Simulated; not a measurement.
# Changing one interface of W/SiC/NbN, part 6 of 7

The clean W/SiC/NbN junction against two with a changed interface. The lower electrode is W bcc(001), the upper one NbN rock salt(001); the barrier is SiC zinc blende(001) (Si and Si faces). In the first transport cell, after relaxation, the nearest pair of electrode and barrier is W–Si at 2.66 Å, at a slant, at the lower face and N–Si at 3.25 Å, at a slant, at the upper one. Added layers are forced onto the same net, whatever their own spacing. All share a net of side 3.134 Å, which strains the lower electrode by -1.1 %, the upper one by +0.3 % and the barrier by +1.2 %, against typed lattice constants near PBE's. The first steps treat the bulk electrodes alone.

PBE DFT, plane waves, PAW files (the session's first sound run).

So far, transmission at the Fermi level (a spin, zone mean): step 5 (T(E) of the junction, inserted clean, atomic planes in the barrier 9) 0.00380; step 6 (conductance on a fine mesh, inserted clean, atomic planes in the barrier 9) 0.00751; step 8 (transmission over a wide range of energy, inserted 1 monolayer of Zn at the …) 0.00265.

## 9. Conductance, inserted 1 monolayer of Zn at the left face, gap between the electrodes 14.53 Å

Level of this step: PBE DFT, plane waves, PAW files; ballistic transmission by layer matching between semi-infinite leads.

The conductance of the changed junction, on the mesh and energies of the first conductance run.

input.yaml

```yaml
crystal:
  lattice:
    - [3.134, 0.0, 0.0]
    - [0.0, 3.134, 0.0]
    - [0.0, 0.0, 68.8321256368]
  atoms:
    - { symbol: W, position: [0.0, 0.0, 0.1016966995] }
    - { symbol: W, position: [0.5, 0.5, 0.1251203172] }
    - { symbol: W, position: [0.0, 0.0, 0.1485439348] }
    - { symbol: W, position: [0.5, 0.5, 0.1719675524] }
    - { symbol: W, position: [0.0, 0.0, 0.1953911701] }
    - { symbol: W, position: [0.5, 0.5, 0.2188147877] }
    - { symbol: W, position: [0.0, 0.0, 0.2422384053] }
    - { symbol: W, position: [0.5, 0.5, 0.265662023] }
    - { symbol: W, position: [0.0, 0.0, 0.2890856406] }
    - { symbol: W, position: [0.5, 0.5, 0.3125092582] }
    - { symbol: W, position: [0.0, 0.0, 0.3343219531] }
    - { symbol: Zn, position: [0.5, 0.5, 0.3549271669] }
    - { symbol: Si, position: [0.0, 0.0, 0.3758961193] }
    - { symbol: C, position: [0.5, 0.0, 0.3925369079] }
    - { symbol: Si, position: [0.5, 0.5, 0.4085410952] }
    - { symbol: C, position: [0.0, 0.5, 0.4241438298] }
    - { symbol: Si, position: [0.0, 0.0, 0.4400959955] }
    - { symbol: C, position: [0.5, 0.0, 0.4557120499] }
    - { symbol: Si, position: [0.5, 0.5, 0.4716259895] }
    - { symbol: C, position: [0.0, 0.5, 0.4871580675] }
    - { symbol: Si, position: [0.0, 0.0, 0.5035051164] }
    - { symbol: "N", position: [0.5, 0.0, 0.5450372483] }
    - { symbol: Nb, position: [0.0, 0.5, 0.5456817449] }
    - { symbol: "N", position: [0.0, 0.5, 0.5771613679] }
    - { symbol: Nb, position: [0.5, 0.0, 0.5771613679] }
    - { symbol: "N", position: [0.5, 0.0, 0.6092755612] }
    - { symbol: Nb, position: [0.0, 0.5, 0.6092755612] }
    - { symbol: "N", position: [0.0, 0.5, 0.6413897544] }
    - { symbol: Nb, position: [0.5, 0.0, 0.6413897544] }
    - { symbol: "N", position: [0.5, 0.0, 0.6735039477] }
    - { symbol: Nb, position: [0.0, 0.5, 0.6735039477] }
    - { symbol: "N", position: [0.0, 0.5, 0.7056181409] }
    - { symbol: Nb, position: [0.5, 0.0, 0.7056181409] }
    - { symbol: "N", position: [0.5, 0.0, 0.7377323342] }
    - { symbol: Nb, position: [0.0, 0.5, 0.7377323342] }
    - { symbol: "N", position: [0.0, 0.5, 0.7698465274] }
    - { symbol: Nb, position: [0.5, 0.0, 0.7698465274] }
    - { symbol: "N", position: [0.5, 0.0, 0.8019607207] }
    - { symbol: Nb, position: [0.0, 0.5, 0.8019607207] }
    - { symbol: "N", position: [0.0, 0.5, 0.834074914] }
    - { symbol: Nb, position: [0.5, 0.0, 0.834074914] }
    - { symbol: "N", position: [0.5, 0.0, 0.8661891072] }
    - { symbol: Nb, position: [0.0, 0.5, 0.8661891072] }
    - { symbol: "N", position: [0.0, 0.5, 0.8983033005] }
    - { symbol: Nb, position: [0.5, 0.0, 0.8983033005] }
kpoints:
  mp_grid: { grid: [10, 10, 1] }
scf:
  occupations: { method: fermi_dirac, width: 0.1 }
  max_iter: 150
hamiltonian:
  xc: pbe
output:
  transmission:
    kmesh: [26, 26]
    e_range: [-0.26, 0.27]
    de: 0.0375
    leads: [[4, 5], [33, 35]]
```

Run with:

```bash
dft run input.yaml --threads 4 --pin off --max-ram 12288MiB --backend cpu --events-out ev --progress --plain --runs-dir out
```

Numbers of over 12 decimals in the logs are rounded to 6 here.

The program printed:

```text
[...]
Crystal: 45 atoms, lattice volume = 676.066 Å³
Basis set: ecut = 420 eV, 13335 PW (Γ)
Bands: 254, of which v1, the nominal top of the filled ones, is band 209 counted from 1 (208 counted from 0)
Symmetry: 4 space group operations
[...]
k-points: 36 of 100
[...]
SCF iter   1: F=—  HF=-180988.667696 eV  |F-HF|=—  |Δ(HF+E_count)|=         —  Δρ=1.25e-2  dr2=2.47e2  ethr=1.77e-3  ⟨swp⟩=8.8  Hψ=45205  notcnv=0
[...]
SCF iter  11: F=-180988.068253 eV  HF=-180988.068253 eV  |F-HF|=3.09e-8  |Δ(HF+E_count)|=   1.27e-8  Δρ=9.42e-7  dr2=4.11e-8  ethr=2.39e-11  ⟨swp⟩=2.5  Hψ=16358  notcnv=0
SCF 1 converged in 11 iterations: F = -180988.068253 eV  dr2 = 4.11e-8
[...]
transmission: 1255 of 12544 steps passed
transmission: 2509 of 12544 steps passed
[...]
transmission: 12544 of 12544 steps passed
SCF converged after 11 iterations
Free energy (F): -180988.068253 eV
[...]
Internal energy: -180987.376099 eV  (E = F + TS)
E sigma→0 (E₀):  -180987.722176 eV
Entropy (-TS):   -0.692154 eV (-15.381 meV/atom)
Fermi energy:    14.607184 eV
[...]
--- Band table (eV; the first three rows and the last of 36) ---
  k-point 0: bands = [... 205 lower, 13.7406, 13.8338, 13.8344, 13.9742, 14.0113, 14.0121, 14.0181, 14.2260, ... 41 higher]
  k-point 1: bands = [... 205 lower, 13.6665, 13.7372, 13.8329, 13.8768, 13.9845, 14.0666, 14.1420, 14.2660, ... 41 higher]
  k-point 2: bands = [... 205 lower, 13.7582, 13.7837, 13.8578, 13.8790, 13.8885, 13.9515, 13.9873, 14.3870, ... 41 higher]
  k-point 35: bands = [... 205 lower, 14.3996, 14.4998, 14.7494, 14.7594, 14.7951, 14.9939, 15.1729, 15.2773, ... 41 higher]
--- Transmission ---
  basis      : 89 plane waves across, 64 finite elements along
  points     : 196, standing for a mesh of 26 x 26
[...]
filled         : 48.0 meV under the level at which it is neutral
    channels       : 1.210059e0 a spin
[...]
slowest decay  : 0.0494 /Å at (0.4231, 0.1154)
[...]
filled         : 11.0 meV over the level at which it is neutral
    channels       : 1.872781e0 a spin
[...]
slowest decay  : 0.0061 /Å at (0.0769, 0.3077)
  junction   : crystal 0 to crystal 1, 14.95 to 48.98 Å
    transmission   : 3.428428e-3 a spin
[...]
resistance     : 3.9146e-1 Ω µm² beyond half of each lead's own
```

Run time: 17 min. Hardware: 4 threads of Arm Neoverse V1, shared host; peak memory 6.4 GiB; 53 min of CPU time.

This step gave:

| Property | Result |
| --- | --- |
| transmission at the Fermi level (a spin, zone mean) | 0.003428 |
| channels of the lower lead | 1.210 |
| channels of the upper lead | 1.873 |
| ballistic conductance of the lower lead | 9.48e14 S/m² |
| junction conductance | 2.55e12 S/m² |
| error estimates by source, in the log's order | 0.7, 2, 47.6, 78.9, 8.9 % |
| resistance-area product beyond the leads | 0.3915 Ω um² |

One spin. Table of transmission, zone mean by energy, zero at the Fermi level:

```tsv
energy (eV)	transmission, zone mean
-0.260	0.00404
-0.223	0.00374
-0.185	0.00351
-0.147	0.00309
-0.110	0.00359
-0.072	0.00265
-0.035	0.00212
0.003	0.00343
0.040	0.00353
0.077	0.00358
0.115	0.00379
0.152	0.00356
0.190	0.00425
0.228	0.00707
0.265	0.0106
```

One spin. Table of open channels, zone mean by energy, zero at the Fermi level:

```tsv
energy (eV)	lower lead	upper lead
-0.260	1.09	1.80
-0.223	1.14	1.80
-0.185	1.14	1.86
-0.147	1.12	1.87
-0.110	1.13	1.93
-0.072	1.16	1.92
-0.035	1.18	1.87
0.003	1.21	1.87
0.040	1.23	1.80
0.077	1.26	1.88
0.115	1.21	1.97
0.152	1.25	1.98
0.190	1.33	2.00
0.228	1.36	1.99
0.265	1.43	1.96
```

Transmission over k1 and k2. At 0.0025 eV from the Fermi level; zeros and values more than six decades under the largest are shown at that floor.

log10 of the mean of each cell; the least values stand at a floor. Values, 12 rows by 16 columns:
```
-1.0 -1.4 -6.8 -6.8 -6.8 -6.8 -3.8 -2.5 -2.8 -2.9 -5.6 -6.8 -6.8 -6.8 -2.1 -1.1
-6.8 -6.8 -6.8 -6.8 -6.8 -6.8 -4.5 -2.6 -2.5 -3.0 -5.6 -6.8 -6.8 -6.8 -6.8 -6.8
-6.8 -6.8 -6.8 -6.8 -6.8 -3.8 -3.3 -3.0 -3.0 -3.0 -3.5 -4.6 -6.8 -6.8 -6.8 -6.8
-6.8 -6.8 -6.8 -6.8 -4.5 -3.5 -3.4 -3.6 -4.2 -3.4 -3.3 -3.8 -5.1 -6.8 -6.8 -6.8
-3.1 -3.1 -2.7 -3.8 -3.8 -3.5 -3.9 -3.8 -4.1 -3.8 -3.8 -3.5 -3.8 -3.7 -2.6 -3.3
-2.8 -2.3 -1.7 -2.3 -3.8 -4.1 -3.7 -3.6 -3.5 -3.7 -3.8 -4.2 -3.1 -2.1 -1.7 -3.1
-2.6 -2.4 -1.9 -2.7 -3.7 -3.7 -3.7 -3.4 -3.5 -3.6 -3.7 -3.8 -3.4 -2.5 -1.9 -2.9
-4.4 -5.3 -6.8 -4.1 -4.0 -3.5 -3.9 -4.3 -4.5 -4.2 -3.7 -3.6 -4.3 -4.2 -6.8 -4.8
-6.8 -6.8 -6.8 -6.8 -5.6 -3.5 -3.1 -3.2 -3.7 -3.1 -3.2 -4.1 -6.8 -6.8 -6.8 -6.8
-6.8 -6.8 -6.8 -6.8 -6.8 -6.8 -3.9 -2.6 -2.5 -2.9 -4.8 -6.8 -6.8 -6.8 -6.8 -6.8
-1.3 -2.0 -6.8 -6.8 -6.8 -6.8 -4.7 -2.9 -2.9 -3.3 -6.8 -6.8 -6.8 -6.8 -4.1 -1.6
-1.2 -1.3 -6.8 -6.8 -6.8 -6.8 -3.6 -2.3 -2.6 -2.6 -5.5 -6.8 -6.8 -6.8 -1.9 -1.2
```
Columns: k1 (b1) from -0.5 to 0.462; rows upwards: k2 (b2) from -0.5 to 0.462.

G = 2.5e12 S/m² (1/G = 0.392 Ω µm²), 0.45 times the clean junction. The largest error estimate is 79 %, from the leads' potential steps. In the worse lead the potential repeats within 60 meV, which the program flags as too much for a lead, so G carries that doubt.

## 10. Relaxation, 22 atoms, inserted 1 monolayer of Pd at the left face

This step: PBE DFT, plane waves, PAW files.

System of this step: W/1 monolayer of Pd/SiC/NbN. The cell holds 22 atoms: 4 W, 1 Pd, 5 Si, 4 C, 4 N and 4 Nb. Cell: a = 3.134 Å, b = 3.134 Å, c = 41.789 Å, α = 90.0°, β = 90.0°, γ = 90.0°. Vacuum lies along c.

The new interface needs a relaxation of its own, since bond lengths at the faces set the dipole and the overlap. A short slab in vacuum serves: only the barrier and the layers next to it are taken over, and later cells can add or drop layers in the barrier's middle. The dipole correction removes the field that unlike faces would set up across the vacuum.

input.yaml

```yaml
crystal:
  lattice:
    - [3.134, 0.0, 0.0]
    - [0.0, 3.134, 0.0]
    - [0.0, 0.0, 41.7891779986]
  atoms:
    - { symbol: W, position: [0.5, 0.5, 0.1914371228] }
    - { symbol: W, position: [0.0, 0.0, 0.2296671162] }
    - { symbol: W, position: [0.5, 0.5, 0.2678971096] }
    - { symbol: W, position: [0.0, 0.0, 0.3061271031] }
    - { symbol: Pd, position: [0.5, 0.5, 0.3566216041] }
    - { symbol: Si, position: [0.0, 0.0, 0.3868101709] }
    - { symbol: C, position: [0.5, 0.0, 0.4127947588] }
    - { symbol: Si, position: [0.5, 0.5, 0.4387793468] }
    - { symbol: C, position: [0.0, 0.5, 0.4647639348] }
    - { symbol: Si, position: [0.0, 0.0, 0.4907485227] }
    - { symbol: C, position: [0.5, 0.0, 0.5167331107] }
    - { symbol: Si, position: [0.5, 0.5, 0.5427176987] }
    - { symbol: C, position: [0.0, 0.5, 0.5687022866] }
    - { symbol: Si, position: [0.0, 0.0, 0.5946868746] }
    - { symbol: "N", position: [0.5, 0.0, 0.6502145261] }
    - { symbol: Nb, position: [0.0, 0.5, 0.6502145261] }
    - { symbol: "N", position: [0.0, 0.5, 0.7029973098] }
    - { symbol: Nb, position: [0.5, 0.0, 0.7029973098] }
    - { symbol: "N", position: [0.5, 0.0, 0.7557800935] }
    - { symbol: Nb, position: [0.0, 0.5, 0.7557800935] }
    - { symbol: "N", position: [0.0, 0.5, 0.8085628772] }
    - { symbol: Nb, position: [0.5, 0.0, 0.8085628772] }
kpoints:
  mp_grid: { grid: [8, 8, 1] }
scf:
  occupations: { method: fermi_dirac, width: 0.1 }
  max_iter: 150
hamiltonian:
  xc: pbe
efield:
  axis: 3
  dipole_correction: true
relax:
  f_tol: 0.04
  max_steps: 60
output:
  forces: true
```

The program printed:

```text
[...]
Crystal: 22 atoms, lattice volume = 410.451 Å³
Basis set: ecut = 420 eV, 8091 PW (Γ), exchange–correlation on 48×48×576 points (8 copies of the dense FFT grid, shifted against one another)
Bands: 113, of which v1, the nominal top of the filled ones, is band 91 counted from 1 (90 counted from 0)
Symmetry: 4 space group operations
[...]
- { symbol: N, position: [0.5, 0.0, 0.657519] }
    - { symbol: Nb, position: [0.0, 0.5, 0.658259] }
    - { symbol: N, position: [0.0, 0.5, 0.712129] }
    - { symbol: Nb, position: [0.5, 0.0, 0.708376] }
    - { symbol: N, position: [0.5, 0.0, 0.763913] }
    - { symbol: Nb, position: [0.0, 0.5, 0.766989] }
    - { symbol: N, position: [0.0, 0.5, 0.822129] }
    - { symbol: Nb, position: [0.5, 0.0, 0.814329] }
[key lines of the parts left out:]
SCF converged after 8 iterations
Free energy (F): -72443.656757 eV
Fermi energy:    9.604453 eV
Dipole field:    D = 0.022361 V/Å  (p = 0.050722 e·Å, saw-weighted, corrected)
Work function:   Φ+ = 3.1733 eV   Φ− = 4.1078 eV
```

Run time: 5.7 min. Hardware: 4 threads; peak memory 1.7 GiB; 22 min of CPU time.

Step by step:

```tsv
step	energy less that of the first step (eV)	largest force component (eV/Å)
1	0.0000	2.3856
2	-0.9656	1.5004
3	-1.2034	0.8151
4	-1.2796	0.2705
5	-1.2876	0.0960
6	-1.2970	0.1469
7	-1.3019	0.1301
8	-1.2804	0.6234
9	-1.3130	0.1399
10	-1.3099	0.2436
11	-1.3206	0.0181
```

Relaxation steps 8, 10 were tried and not accepted.

The run keeps the 4 symmetry operations that it works with, so distortions that break them were not tested.

The atoms that moved most (Å):

```tsv
atom	dx	dy	dz	length
N21	0.000	0.000	0.567	0.567
Pd5	0.000	0.000	-0.497	0.497
Nb20	0.000	0.000	0.468	0.468
N17	0.000	0.000	0.382	0.382
N19	0.000	0.000	0.340	0.340
Nb16	0.000	0.000	0.336	0.336
Si6	0.000	0.000	-0.313	0.313
N15	0.000	0.000	0.305	0.305
```

The relaxed structure:

```cif
data_structure
_symmetry_space_group_name_H-M 'P 1'
_symmetry_Int_Tables_number 1
_cell_length_a 3.1340
_cell_length_b 3.1340
_cell_length_c 41.7892
_cell_angle_alpha 90.000
_cell_angle_beta 90.000
_cell_angle_gamma 90.000
_cell_volume 410.45
loop_
_atom_site_label
_atom_site_type_symbol
_atom_site_fract_x
_atom_site_fract_y
_atom_site_fract_z
_atom_site_occupancy
W1 W 0.50000 0.50000 0.19266 1
W2 W 0.00000 0.00000 0.22676 1
W3 W 0.50000 0.50000 0.26724 1
W4 W 0.00000 0.00000 0.30277 1
Pd5 Pd 0.50000 0.50000 0.34473 1
Si6 Si 0.00000 0.00000 0.37932 1
C7 C 0.50000 0.00000 0.40735 1
Si8 Si 0.50000 0.50000 0.43351 1
C9 C 0.00000 0.50000 0.45926 1
Si10 Si 0.00000 0.00000 0.48534 1
C11 C 0.50000 0.00000 0.51117 1
Si12 Si 0.50000 0.50000 0.53724 1
C13 C 0.00000 0.50000 0.56289 1
Si14 Si 0.00000 0.00000 0.58971 1
N15 N 0.50000 0.00000 0.65752 1
Nb16 Nb 0.00000 0.50000 0.65826 1
N17 N 0.00000 0.50000 0.71213 1
Nb18 Nb 0.50000 0.00000 0.70838 1
N19 N 0.50000 0.00000 0.76391 1
Nb20 Nb 0.00000 0.50000 0.76699 1
N21 N 0.00000 0.50000 0.82213 1
Nb22 Nb 0.50000 0.00000 0.81433 1
```

The largest force component on a free atom ends at 0.018 eV/Å. At one or more of this run's solves the program warned of density in the dipole ramp over its bound, where dipole, forces and levels can be off.

## 11. The open system: T(E), inserted 1 monolayer of Pd at the left face, gap between the electrodes 14.84 Å

This step: PBE DFT, plane waves, PAW files; ballistic transmission by layer matching between semi-infinite leads.

System of this step: W/1 monolayer of Pd/SiC/NbN. The cell holds 45 atoms: 11 W, 1 Pd, 5 Si, 4 C, 12 N and 12 Nb. Cell: a = 3.134 Å, b = 3.134 Å, c = 69.129 Å, α = 90.0°, β = 90.0°, γ = 90.0°. Regions: left electrode, 11 atoms (11 W); barrier, 10 atoms (1 Pd, 5 Si and 4 C); right electrode, 24 atoms (12 N and 12 Nb). Vacuum lies along c.

A wide window again for the changed junction, to set beside the clean one.

input.yaml

```yaml
crystal:
  lattice:
    - [3.134, 0.0, 0.0]
    - [0.0, 3.134, 0.0]
    - [0.0, 0.0, 69.128657301]
  atoms:
    - { symbol: W, position: [0.0, 0.0, 0.1012604652] }
    - { symbol: W, position: [0.5, 0.5, 0.1245836058] }
    - { symbol: W, position: [0.0, 0.0, 0.1479067464] }
    - { symbol: W, position: [0.5, 0.5, 0.1712298869] }
    - { symbol: W, position: [0.0, 0.0, 0.1945530275] }
    - { symbol: W, position: [0.5, 0.5, 0.2178761681] }
    - { symbol: W, position: [0.0, 0.0, 0.2411993087] }
    - { symbol: W, position: [0.5, 0.5, 0.2645224492] }
    - { symbol: W, position: [0.0, 0.0, 0.2878455898] }
    - { symbol: W, position: [0.5, 0.5, 0.3111687304] }
    - { symbol: W, position: [0.0, 0.0, 0.332645969] }
    - { symbol: Pd, position: [0.5, 0.5, 0.3580111148] }
    - { symbol: Si, position: [0.0, 0.0, 0.3789248045] }
    - { symbol: C, position: [0.5, 0.0, 0.395869129] }
    - { symbol: Si, position: [0.5, 0.5, 0.4116787962] }
    - { symbol: C, position: [0.0, 0.5, 0.4272473676] }
    - { symbol: Si, position: [0.0, 0.0, 0.4430101562] }
    - { symbol: C, position: [0.5, 0.0, 0.4586290968] }
    - { symbol: Si, position: [0.5, 0.5, 0.4743869329] }
    - { symbol: C, position: [0.0, 0.5, 0.489894552] }
    - { symbol: Si, position: [0.0, 0.0, 0.5061039758] }
    - { symbol: "N", position: [0.5, 0.0, 0.5470970646] }
    - { symbol: Nb, position: [0.0, 0.5, 0.5475446574] }
    - { symbol: "N", position: [0.0, 0.5, 0.5789751605] }
    - { symbol: Nb, position: [0.5, 0.0, 0.5789751605] }
    - { symbol: "N", position: [0.5, 0.0, 0.6109515979] }
    - { symbol: Nb, position: [0.0, 0.5, 0.6109515979] }
    - { symbol: "N", position: [0.0, 0.5, 0.6429280353] }
    - { symbol: Nb, position: [0.5, 0.0, 0.6429280353] }
    - { symbol: "N", position: [0.5, 0.0, 0.6749044728] }
    - { symbol: Nb, position: [0.0, 0.5, 0.6749044728] }
    - { symbol: "N", position: [0.0, 0.5, 0.7068809102] }
    - { symbol: Nb, position: [0.5, 0.0, 0.7068809102] }
    - { symbol: "N", position: [0.5, 0.0, 0.7388573476] }
    - { symbol: Nb, position: [0.0, 0.5, 0.7388573476] }
    - { symbol: "N", position: [0.0, 0.5, 0.770833785] }
    - { symbol: Nb, position: [0.5, 0.0, 0.770833785] }
    - { symbol: "N", position: [0.5, 0.0, 0.8028102225] }
    - { symbol: Nb, position: [0.0, 0.5, 0.8028102225] }
    - { symbol: "N", position: [0.0, 0.5, 0.8347866599] }
    - { symbol: Nb, position: [0.5, 0.0, 0.8347866599] }
    - { symbol: "N", position: [0.5, 0.0, 0.8667630973] }
    - { symbol: Nb, position: [0.0, 0.5, 0.8667630973] }
    - { symbol: "N", position: [0.0, 0.5, 0.8987395348] }
    - { symbol: Nb, position: [0.5, 0.0, 0.8987395348] }
kpoints:
  mp_grid: { grid: [10, 10, 1] }
scf:
  occupations: { method: fermi_dirac, width: 0.1 }
  max_iter: 150
hamiltonian:
  xc: pbe
output:
  transmission:
    kmesh: [12, 12]
    e_range: [-2.5, 2.5]
    de: 0.1
    leads: [[4, 5], [33, 35]]
  dos: { projected: true, e_range: [-6, 5], de: 0.05 }
  write_potential: true
  write_density: true
  volumetric_format: npy
```

The program printed:

```text
[...]
Crystal: 45 atoms, lattice volume = 678.979 Å³
Basis set: ecut = 420 eV, 13407 PW (Γ)
Bands: 257, of which v1, the nominal top of the filled ones, is band 212 counted from 1 (211 counted from 0)
Symmetry: 4 space group operations
[...]
k-points: 36 of 100
[...]
--- Transmission ---
  basis      : 89 plane waves across, 73 finite elements along
  points     : 49, standing for a mesh of 12 x 12
[...]
channels       : 1.375000e0 a spin
[...]
slowest decay  : 0.0585 /Å at (0.2500, 0.2500)
[...]
channels       : 1.986111e0 a spin
[...]
slowest decay  : 0.0163 /Å at (0.5000, 0.3333)
  junction   : crystal 0 to crystal 1, 14.95 to 49.27 Å
    transmission   : 3.047523e-3 a spin
[...]
[key lines of the parts left out:]
SCF converged after 10 iterations
Free energy (F): -184642.600623 eV
Fermi energy:    14.732665 eV
```

Elapsed: 13 min, on 4 threads; peak memory 8.2 GiB.

One spin. The transmission, zone mean by energy, zero at the Fermi level:

energy (eV), transmission, zone mean and a bar:
```
    -2.50     0.0261 ########
    -2.30     0.0171 #####
    -2.20     0.0170 #####
    -2.00     0.0484 ###############
    -1.80     0.0205 ######
    -1.60     0.0069 ##
    -1.50     0.0131 ####
    -1.30     0.0595 ###################
    -1.20     0.0782 #########################
    -1.10     0.0485 ###############
    -0.90     0.0149 #####
    -0.80     0.0028 #
    -0.60     0.0035 #
    -0.40     0.0068 ##
    -0.30     0.0081 ###
    -0.10     0.0134 ####
     0.00     0.0030 #
     0.10     0.0045 #
     0.30     0.0004 
     0.40     0.0003 
     0.60     0.0010 
     0.80     0.0039 #
     0.90     0.0010 
     1.10     0.0129 ####
     1.30     0.0207 #######
     1.50     0.0128 ####
     1.60     0.0067 ##
     1.80     0.0135 ####
     2.00     0.0243 ########
     2.20     0.0579 ##################
     2.30     0.0505 ################
     2.50     0.0940 ##############################
```

At the Fermi level the transmission is 0.0030, as a zone mean for one spin on this coarse mesh. In the worse lead the potential repeats within 62 meV, which the program flags as too much for a lead, so G carries that doubt.

(Continued in part 7 of 7.)

[Logs are printed without paths, hosts, clocks, repeated set-up lines and the standing remarks that a program may print on its own settings, such as how far it seeks lower states.]

[Hosts, paths, dates, database ids (printed as entryN), source tags and the programs' standing remarks are cut or masked in the printed files.]
